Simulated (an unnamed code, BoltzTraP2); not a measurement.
# ScAgTe2 (invented, alpha-NaFeO2 type): band edges, effective masses and transport

How do electrons and holes move in ScAgTe2 (invented, alpha-NaFeO2 type)? Find the band edges, their curvature and the transport coefficients against doping.

Program: the unnamed code. Level of theory: DFT PBEsol, scalar-relativistic, plane waves, PAW. Results are calculated unless marked as measured.

### 1. Starting point

The structure is trigonal, space group R-3m (No. 166). The conventional cell has a = 4.465 Å, b = 4.465 Å, c = 21.876 Å, α = 90.00°, β = 90.00°, γ = 120.00°. Nearest to Ag lie 6 Te at 3.16 Å. Sc has 6 Te at 3.16 Å nearest. Nearest to Te lie 3 Ag at 3.16 Å and 3 Sc at 3.16 Å. Farther neighbours and most contacts between anions are not listed.

### 2. A first look on a coarse mesh

A coarse mesh with broad smearing shows cheaply whether there is a gap and how far the cell is from rest. The later settings follow from it.

input.yaml reads:

```yaml
crystal:
  lattice:
    - [2.23269, 1.289044, 7.291934]
    - [-2.23269, 1.289044, 7.291934]
    - [0.0, -2.578088, 7.291934]
  atoms:
    - { symbol: Ag, position: [1.0, 0.0, 0.0] }
    - { symbol: Sc, position: [0.5, 0.5, 0.5] }
    - { symbol: Te, position: [0.25, 0.25, 0.25] }
    - { symbol: Te, position: [0.75, 0.75, 0.75] }
kpoints:
  mp_grid: { grid: [6, 6, 6] }
hamiltonian:
  xc: pbesol
scf:
  occupations: { method: gaussian, width: 0.1 }
output:
  forces: true
  stress: true
  eigenvalues: true
```

On the command line:

```sh
> dft run input.yaml --threads 2 --pin off --max-ram 5120MiB --backend cpu --events-out ev --progress --plain --runs-dir out
```

Numbers of over 12 decimals in the logs are rounded to 6 here.

The program printed:

```text
basis.fft_grid_basis auto: the FFT boxes are laid along the combinations [[1, 0, -1], [0, 1, -1], [0, 0, 1]] of the cell's own vectors, 4.465, 4.465 and 7.734 Å long. The dense box has 30×30×54 points. Along the cell's own vectors, as sized, it would have 54×54×54, 3.24 times as many. Of the 12 symmetry operations that the crystal satisfies within crystal.symmetry.tolerance (time reversal apart; of a slab, those that [...]
Engine: dft, aarch64-unknown-linux-gnu
Pseudopotentials: kind: paw
Pseudopotential: Ag, paw, valence charge 19, recommended cutoff 420 eV (normal), Ag.paw
Pseudopotential: Sc, paw, valence charge 11, recommended cutoff 420 eV (normal), Sc.paw
Pseudopotential: Te, paw, valence charge 16, recommended cutoff 420 eV (normal), Te.paw
Functional definition: PBEsol
  exchange = pbesol_x
  correlation = pbesol_c
Crystal: 4 atoms, lattice volume = 125.919 Å³
Basis set: ecut = 420 eV, 2467 PW (Γ), FFT grids on a1−a3, a2−a3, a3, exchange–correlation on 60×60×108 points (8 copies of the dense FFT grid, shifted against one another)
Bands: 38, of which v1, the nominal top of the filled ones, is band 31 counted from 1 (30 counted from 0)
Symmetry: 12 space group operations
Space group: R-3m (ITA 166), of the structure as read, at distance tolerance 5.0e-5 Å
k-points: 32 of 216
Non-local potential: Ag, projectors of the file, l = 0: 3, l = 1: 2, l = 2: 2, l = 3: 1
Non-local potential: Sc, projectors of the file, l = 0: 3, l = 1: 2, l = 2: 3, l = 3: 1
Non-local potential: Te, projectors of the file, l = 0: 2, l = 1: 2, l = 2: 2, l = 3: 2
PAW form: soft (Blöchl's): semilocal exchange-correlation on the pseudo side does not see the compensation charge
PAW frozen core: Ag, regenerated for the run's functional, and the local potential with it (the file was generated under x = pbe(κ = 0.804, μ = 0.219515), c = pbe(β = 0.066725))
PAW frozen core: Sc, regenerated for the run's functional, and the local potential with it (the file was generated under x = pbe(κ = 0.804, μ = 0.219515), c = pbe(β = 0.066725))
PAW frozen core: Te, regenerated for the run's functional, and the local potential with it (the file was generated under x = pbe(κ = 0.804, μ = 0.219515), c = pbe(β = 0.066725))
PAW one-centre angular grid: Ag, 590 points (default); XC on 64 Gauss nodes
PAW one-centre angular grid: Sc, 590 points (default); XC on 64 Gauss nodes
PAW one-centre angular grid: Te, 590 points (default); XC on 64 Gauss nodes
Initial density: superposition of atomic densities (neutral atoms: chi_scale 0, normalization atom), corrected by the library's trained network
Initial wavefunctions: pseudopotential atomic-orbital guess
Functional: x = pbesol(κ = 0.804, μ = 0.123457), c = pbesol(β = 0.046)
SCF iter   1: F=—  HF=-23438.649638 eV  |F-HF|=—  |Δ(HF+E_count)|=         —  Δρ=4.00e-3  dr2=2.55e-2  ethr=1.77e-3  ⟨swp⟩=6.0  Hψ=4338  notcnv=0
preconditioner: auto → Resta (q_TF=auto, 2.424 Å⁻¹)  ε∞=9.2  [insulator: Δε(μ)=0.497 eV  Ē_g=5.901 eV  σ=0.100 eV  W_gap=1.00  n_scr=28 (ndim 8)  ℏωp=16.9 eV  f_vac=0.017  D(μ)=0.00/eV (n_scr^D=0)  ε∞_Penn≈9.2]
SCF iter   2: F=—  HF=-23438.644794 eV  |F-HF|=—  |Δ(HF+E_count)|=   4.84e-3  Δρ=1.40e-3  dr2=3.24e-3  ethr=4.12e-5  ⟨swp⟩=2.0  Hψ=2007  notcnv=0  defer=3
SCF iter   3: F=—  HF=-23438.644501 eV  |F-HF|=—  |Δ(HF+E_count)|=   2.93e-4  Δρ=7.26e-4  dr2=1.02e-3  ethr=5.23e-6  ⟨swp⟩=2.2  Hψ=1632  notcnv=0  defer=3
automatic band count: iteration 3 solves 37 bands in place of 38: the levels show a gap, and the empty bands left out lie too high to hold charge; the band table lists the bands solved (type scf.n_extra_bands for more)
SCF iter   4: F=—  HF=-23438.644519 eV  |F-HF|=—  |Δ(HF+E_count)|=   1.80e-5  Δρ=3.14e-4  dr2=2.11e-4  ethr=1.64e-6  ⟨swp⟩=2.0  Hψ=1332  notcnv=0  defer=3
SCF iter   5: F=—  HF=-23438.644526 eV  |F-HF|=—  |Δ(HF+E_count)|=   6.36e-6  Δρ=1.00e-4  dr2=1.49e-5  ethr=3.40e-7  ⟨swp⟩=2.0  Hψ=1577  notcnv=0  defer=3
SCF iter   6: F=—  HF=-23438.644540 eV  |F-HF|=—  |Δ(HF+E_count)|=   1.47e-5  Δρ=3.95e-5  dr2=2.31e-6  ethr=2.41e-8  ⟨swp⟩=2.0  Hψ=1519  notcnv=0  defer=3
SCF iter   7: F=-23438.644542 eV  HF=-23438.644542 eV  |F-HF|=6.94e-8  |Δ(HF+E_count)|=   1.62e-6  Δρ=7.52e-6  dr2=9.87e-8  ethr=1.61e-10  ⟨swp⟩=7.0  Hψ=5231  notcnv=0
SCF 1 converged in 7 iterations: F = -23438.644542 eV  dr2 = 9.87e-8
  greatest PAW one-centre occupation: 1.001 electrons in one spin orbital (limit 2), on the Ag atom at site 0 (counted from 0), in its partial waves of l = 0
SCF converged after 7 iterations
Free energy (F): -23438.644542 eV
Harris-Foulkes:  -23438.644542 eV  (|F-HF|=6.94e-8)
Internal energy: -23438.644537 eV  (E = F + TS)
E sigma→0 (E₀):  -23438.644540 eV
Entropy (-TS):   -0.000005 eV (-0.001 meV/atom)
Fermi energy:    8.198854 eV
--- Per-component energies (eV) ---
  E_band       = -1116.113451
  E_kinetic    = 1141.834832
  E_local      = -6809.393285  (includes V_loc(G=0)·N_el)
  E_nonlocal   = -447.579430
  E_hartree    = 3427.976648
  E_xc         = -528.789810
  E_vxc        = -564.646547  (∫ρ·V_xc dr)
  E_paw        = -13938.782926  (= ΣΔE_a)
  E_vpaw       = -1292.286175  (= ΣTr[D̂ρ^β])
  E_aug_tail   = -0.000051  (compensation charges beyond the density's cutoff)
  E_ewald      = -6285.111908
  E_core_change = 1.201394  (= ΣΔE_core)
  E_smearing   = -0.000005  (= −TS)
  E_closure    = 0.000000  (closes the sum)
  Σ components = -23438.644542   (vs F -23438.644542, Δ=0.00e0)
--- Forces (eV/Å), atoms counted from 1 ---
  atom   1  Ag     0.00000000     0.00000000     0.00000000
  atom   2  Sc     0.00000000     0.00000000     0.00000000
  atom   3  Te     0.00000000     0.00000000    -0.56767863
  atom   4  Te     0.00000000    -0.00000000     0.56767863
  max |Σ_I F_I| component: 4.21e-30 eV/Å
--- Stress (GPa, compression-positive) ---
       -8.542715       0.000000       0.000000
        0.000000      -8.542715       0.000000
       -0.000000       0.000000      -8.397963
  P = ⅓ Tr σ = -8.4945 GPa (-84.945 kbar)
--- Band table (eV; the first three rows and the last of 32) ---
  k-point 0: bands = [... 27 lower, 6.7473, 7.5397, 7.5397, 7.5459, 8.8399, 8.8399, 8.8629, 9.4155, ... 2 higher]
  k-point 1: bands = [... 27 lower, 6.4683, 6.6452, 7.3275, 7.5909, 8.7997, 8.9137, 9.1011, 9.6432, ... 2 higher]
  k-point 2: bands = [... 27 lower, 5.5892, 6.3007, 6.9246, 7.2223, 8.6433, 9.2439, 9.2949, 9.5977, ... 2 higher]
  k-point 31: bands = [... 27 lower, 6.4352, 6.4352, 7.9660, 7.9660, 8.8191, 8.8191, 8.9092, 10.0821, ... 2 higher]
```

Wall time 3.5 s (2 threads of Arm Neoverse V2, shared host); peak memory 0.46 GiB.

This step gave:

| Property | Result |
| --- | --- |
| free energy | -23438.6445 eV |
| pressure | -8.494 GPa |
| energy per atom | -5859.6611 eV |
| volume per atom | 31.48 Å³ |
| VBM k | -0.5, -0.5, -0.5 |
| CBM k | 0, -0.5, -0.5 |
| gap on the ground-state mesh | 0.4740 eV |
| direct gap on the ground-state mesh | 0.8531 eV |

Force by atom:

| atom | x (eV/Å) | y (eV/Å) | z (eV/Å) | size |
| --- | --- | --- | --- | --- |
| Ag1 | 0.000 | 0.000 | 0.000 | 0.000 |
| Sc2 | 0.000 | 0.000 | 0.000 | 0.000 |
| Te3 | 0.000 | 0.000 | -0.568 | 0.568 |
| Te4 | 0.000 | 0.000 | 0.568 | 0.568 |

The cell starts stretched (-8.5 GPa), and the mesh shows a gap of 0.47 eV.

### 3. Rough relaxation

The start is far from rest, so a rough relaxation on the coarse mesh comes first.

Changes to input.yaml since step 2:

```diff
@@ -20 +20,6 @@
   eigenvalues: true
+relax:
+  adjacent_minimum: "off"
+  f_tol: 0.05
+  max_steps: 80
+  cell: { stress_tol: 0.5 }
```

The program printed:

```text
[...]
Crystal: 4 atoms, lattice volume = 125.919 Å³
Basis set: ecut = 420 eV, 2467 PW (Γ), FFT grids on a1−a3, a2−a3, a3, exchange–correlation on 60×60×108 points (8 copies of the dense FFT grid, shifted against one another)
Bands: 38, of which v1, the nominal top of the filled ones, is band 31 counted from 1 (30 counted from 0)
Symmetry: 12 space group operations
[...]
k-points: 32 of 216
[...]
SCF iter   1: F=—  HF=-23438.649638 eV  |F-HF|=—  |Δ(HF+E_count)|=         —  Δρ=4.00e-3  dr2=2.55e-2  ethr=1.77e-3  ⟨swp⟩=6.0  Hψ=4338  notcnv=0
[...]
SCF iter   7: F=-23438.644542 eV  HF=-23438.644542 eV  |F-HF|=6.90e-8  |Δ(HF+E_count)|=   1.62e-6  Δρ=7.50e-6  dr2=9.84e-8  ethr=1.61e-10  ⟨swp⟩=8.7  Hψ=5430  notcnv=0
SCF 1 converged in 7 iterations: F = -23438.644542 eV  dr2 = 9.84e-8
[...]
relax step   1: F+E_penalty+E_count = -23438.64454194 eV  Δ(F+E_penalty+E_count) = +0.000e0 eV  max|allowed force component| = 5.677e-1 eV/Å  Δτ_max = 0.0000 Å  P = -8.494 GPa  Ω = 125.919 Å³  (7 SCF iters, dr2 threshold 1.00e-7 eV, accepted)
Crystal: 4 atoms, lattice volume = 108.489 Å³
Basis set: ecut = 420 eV, 2123 PW (Γ), FFT grids on a1−a3, a2−a3, a3, exchange–correlation on 60×60×108 points (8 copies of the dense FFT grid, shifted against one another)
[...]
iter 1 solved again at ethr=1.67e-3 eV; its pass at ethr=3.10e-3 eV (dr2=1.04e0 eV) is discarded
[...]
SCF iter   7: F=-23439.352842 eV  HF=-23439.352842 eV  |F-HF|=4.87e-10  |Δ(HF+E_count)|=   1.05e-6  Δρ=1.39e-5  dr2=3.44e-7  ethr=6.45e-10  ⟨swp⟩=9.6  Hψ=5239  notcnv=0
SCF 2 converged in 7 iterations: F = -23439.352842 eV  dr2 = 3.44e-7
relax step   2: F+E_penalty+E_count = -23439.35284201 eV  Δ(F+E_penalty+E_count) = -7.083e-1 eV  max|allowed force component| = 2.687e-1 eV/Å  Δτ_max = 0.1017 Å  P = -2.820 GPa  Ω = 108.489 Å³  energy of the carried Pulay correction = +2.438e-3 eV  (7 SCF iters, dr2 threshold 4.00e-7 eV, accepted)
Crystal: 4 atoms, lattice volume = 96.533 Å³
Basis set: ecut = 420 eV, 1889 PW (Γ), FFT grids on a1−a3, a2−a3, a3, exchange–correlation on 60×60×108 points (8 copies of the dense FFT grid, shifted against one another)
[...]
SCF iter   7: F=-23439.320484 eV  HF=-23439.320484 eV  |F-HF|=1.08e-7  |Δ(HF+E_count)|=   5.74e-8  Δρ=9.63e-6  dr2=1.58e-7  ethr=6.45e-10  ⟨swp⟩=10.3  Hψ=5374  notcnv=0
SCF 3 converged in 7 iterations: F = -23439.320484 eV  dr2 = 1.58e-7
relax step   3: F+E_penalty+E_count = -23439.32048416 eV  Δ(F+E_penalty+E_count) = +3.236e-2 eV  max|allowed force component| = 6.341e-1 eV/Å  Δτ_max = 0.1605 Å  P = +3.665 GPa  Ω = 96.533 Å³  energy of the carried Pulay correction = +4.332e-3 eV  (7 SCF iters, dr2 threshold 4.00e-7 eV, rejected (line search))
[...]
relax step   4: F+E_penalty+E_count = -23439.42991809 eV  Δ(F+E_penalty+E_count) = -7.708e-2 eV  max|allowed force component| = 1.003e-1 eV/Å  Δτ_max = 0.0499 Å  P = -0.374 GPa  Ω = 103.014 Å³  energy of the carried Pulay correction = +3.281e-3 eV  (8 SCF iters, accepted)
[...]
relax step   5: F+E_penalty+E_count = -23439.43269886 eV  Δ(F+E_penalty+E_count) = -2.781e-3 eV  max|allowed force component| = 5.409e-3 eV/Å  Δτ_max = 0.0169 Å  P = +0.006 GPa  Ω = 102.187 Å³  energy of the carried Pulay correction = +3.412e-3 eV  (6 SCF iters, dr2 threshold 4.00e-7 eV, accepted)
Basis set: ecut = 420 eV, 1949 PW (Γ), FFT grids on a1−a3, a2−a3, a3, exchange–correlation on 60×60×100 points (8 copies of the dense FFT grid, shifted against one another)
[...]
SCF iter   6: F=-23439.429779 eV  HF=-23439.429779 eV  |F-HF|=1.09e-11  |Δ(HF+E_count)|=  7.64e-11  Δρ=1.31e-7  dr2=2.38e-11  ethr=1.39e-12  ⟨swp⟩=2.8  Hψ=4821  notcnv=0
SCF 6 converged in 6 iterations: F = -23439.429779 eV  dr2 = 2.38e-11
relax step   6: F+E_penalty+E_count = -23439.42977925 eV  Δ(F+E_penalty+E_count) = +2.920e-3 eV  max|allowed force component| = 5.165e-3 eV/Å  Δτ_max = 0.0000 Å  P = -0.007 GPa  Ω = 102.187 Å³  stress off target by 7.60e-3 GPa  SCF on the basis re-selected at this cell (its energy is not comparable with the rows above)  (6 SCF iters)
basis re-selected at this cell: Δ(F+E_penalty+E_count) = +2.920e-3 eV, ΔP = -0.013 GPa vs the last step (what re-selecting the basis moved, of the pressure what is left beyond the Pulay correction that the steps carried, after the strain that the cell walked since its last selection, with what the two solves' SCF thresholds leave and, on support functions, any second-order correction that the steps lacked; it is no measure of the basis error at this ecutwfc). The dense FFT grid was sized anew with the basis: this SCF ran on 30×30×50 points, the steps before it on 30×30×54, so part of this shift can come from that change (see relax.cell in the input reference). [rest of the remark cut]
SCF converged after 6 iterations
Free energy (F): -23439.429779 eV
[...]
Internal energy: -23439.428788 eV  (E = F + TS)
E sigma→0 (E₀):  -23439.429284 eV
Entropy (-TS):   -0.000991 eV (-0.248 meV/atom)
Fermi energy:    11.287106 eV
[...]
--- Forces (eV/Å), atoms counted from 1 ---
  atom   1  Ag     0.00000000    -0.00000000    -0.00000000
  atom   2  Sc    -0.00000000     0.00000000    -0.00000000
  atom   3  Te     0.00000000     0.00000000     0.00516456
  atom   4  Te    -0.00000000    -0.00000000    -0.00516456
  max |Σ_I F_I| component: 8.67e-19 eV/Å
--- Stress (GPa, compression-positive) ---
       -0.007601       0.000000      -0.000000
        0.000000      -0.007601      -0.000000
       -0.000000      -0.000000      -0.005458
  P = ⅓ Tr σ = -0.0069 GPa (-0.069 kbar)
--- Band table (eV; the first three rows and the last of 32) ---
  k-point 0: bands = [... 27 lower, 9.4830, 10.5147, 10.6084, 10.6084, 12.0015, 12.0015, 12.0513, 13.5938, ... 3 higher]
  k-point 1: bands = [... 27 lower, 9.3398, 9.3753, 10.2788, 10.7257, 11.9178, 12.1859, 12.4295, 13.1896, ... 3 higher]
  k-point 2: bands = [... 27 lower, 8.3088, 8.9234, 9.8435, 10.1734, 11.6798, 12.6629, 12.7229, 13.1818, ... 3 higher]
  k-point 31: bands = [... 27 lower, 9.0406, 9.0406, 11.2411, 11.2411, 11.9575, 11.9575, 12.2003, 13.7838, ... 3 higher]
--- Relaxed structure (5 steps of the walk, 4 accepted, 1 SCFs on fresh bases) ---
  F+E_penalty+E_count = -23439.42977925 eV   max|allowed force component| = 5.165e-3 eV/Å   (the final SCF, on the basis selected at the relaxed cell)
  cell:  # Å, volume = 102.1871 Å³
    - [2.076206, 1.198698, 6.843288]
    - [-2.076206, 1.198698, 6.843288]
    - [0, -2.397396, 6.843288]
  atoms:
    - { symbol: Ag, position: [1.0, 0.0, -5.551115123125783e-17] }
    - { symbol: Sc, position: [0.500000, 0.500000, 0.500000] }
    - { symbol: Te, position: [0.248406, 0.248406, 0.248406] }
    - { symbol: Te, position: [0.751594, 0.751594, 0.751594] }
```

It took 24 s on 2 threads; peak memory 0.49 GiB.

Relaxation path:

| step | energy less that of the first step (eV) | largest force component (eV/Å) | pressure (GPa) | volume (Å³) |
| --- | --- | --- | --- | --- |
| 1 | 0.0000 | 0.5677 | -8.49 | 125.92 |
| 2 | -0.7083 | 0.2687 | -2.82 | 108.49 |
| 3 | -0.6759 | 0.6341 | 3.67 | 96.53 |
| 4 | -0.7854 | 0.1003 | -0.37 | 103.01 |
| 5 | -0.7882 | 0.0054 | 0.01 | 102.19 |
| 6* | -0.7852 | 0.0052 | -0.01 | 102.19 |

Relaxation steps marked * repeat the geometry before them on a plane-wave basis chosen anew for their cell, so energy and pressure can jump there. Relaxation step 3 was tried and not accepted.

The run keeps the 12 symmetry operations that it works with, so distortions that break them were not tested.

| conventional cell, symmetrised | before | after | change |
| --- | --- | --- | --- |
| a (Å) | 4.465 | 4.152 | -7.0 % |
| b (Å) | 4.465 | 4.152 | -7.0 % |
| c (Å) | 21.876 | 20.530 | -6.2 % |
| volume (Å³/atom) | 31.48 | 25.55 | -18.8 % |

The atoms that moved most (Å, as changes of fractional coordinates times the final cell):

| atom | dx | dy | dz | length |
| --- | --- | --- | --- | --- |
| Te3 | 0.000 | 0.000 | -0.033 | 0.033 |
| Te4 | 0.000 | 0.000 | 0.033 | 0.033 |

Final coordinates:

```cif
data_structure
_symmetry_space_group_name_H-M 'P 1'
_symmetry_Int_Tables_number 1
_cell_length_a 7.2511
_cell_length_b 7.2511
_cell_length_c 7.2511
_cell_angle_alpha 33.277
_cell_angle_beta 33.277
_cell_angle_gamma 33.277
_cell_volume 102.19
loop_
_atom_site_label
_atom_site_type_symbol
_atom_site_fract_x
_atom_site_fract_y
_atom_site_fract_z
_atom_site_occupancy
Ag1 Ag 0.00000 0.00000 0.00000 1
Sc2 Sc 0.50000 0.50000 0.50000 1
Te3 Te 0.24841 0.24841 0.24841 1
Te4 Te 0.75159 0.75159 0.75159 1
```

This step gave:

```
free energy                         : -23439.4298 eV
energy at zero smearing             : -23439.4293 eV
smearing term TS                    : 9.91e-4 eV
pressure                            : -0.006887 GPa
energy per atom                     : -5859.8573 eV
volume per atom                     : 25.55 Å³
gap on the ground-state mesh        : 0.1136 eV
direct gap on the ground-state mesh : 0.7164 eV
```

The relaxation ends with a largest force component of 0.0052 eV/Å and a pressure of -0.01 GPa.

(Part 1 of 4 ends here.)

[Launcher and loader lines and one remark on files are left out of these logs.]

[Logs are printed without paths, hosts, clocks, repeated set-up lines and the standing remarks that a program may print on its own settings, such as how far it seeks lower states.]

[Hosts, paths, dates, database ids (printed as entryN), source tags and the programs' standing remarks are cut or masked in the printed files.]
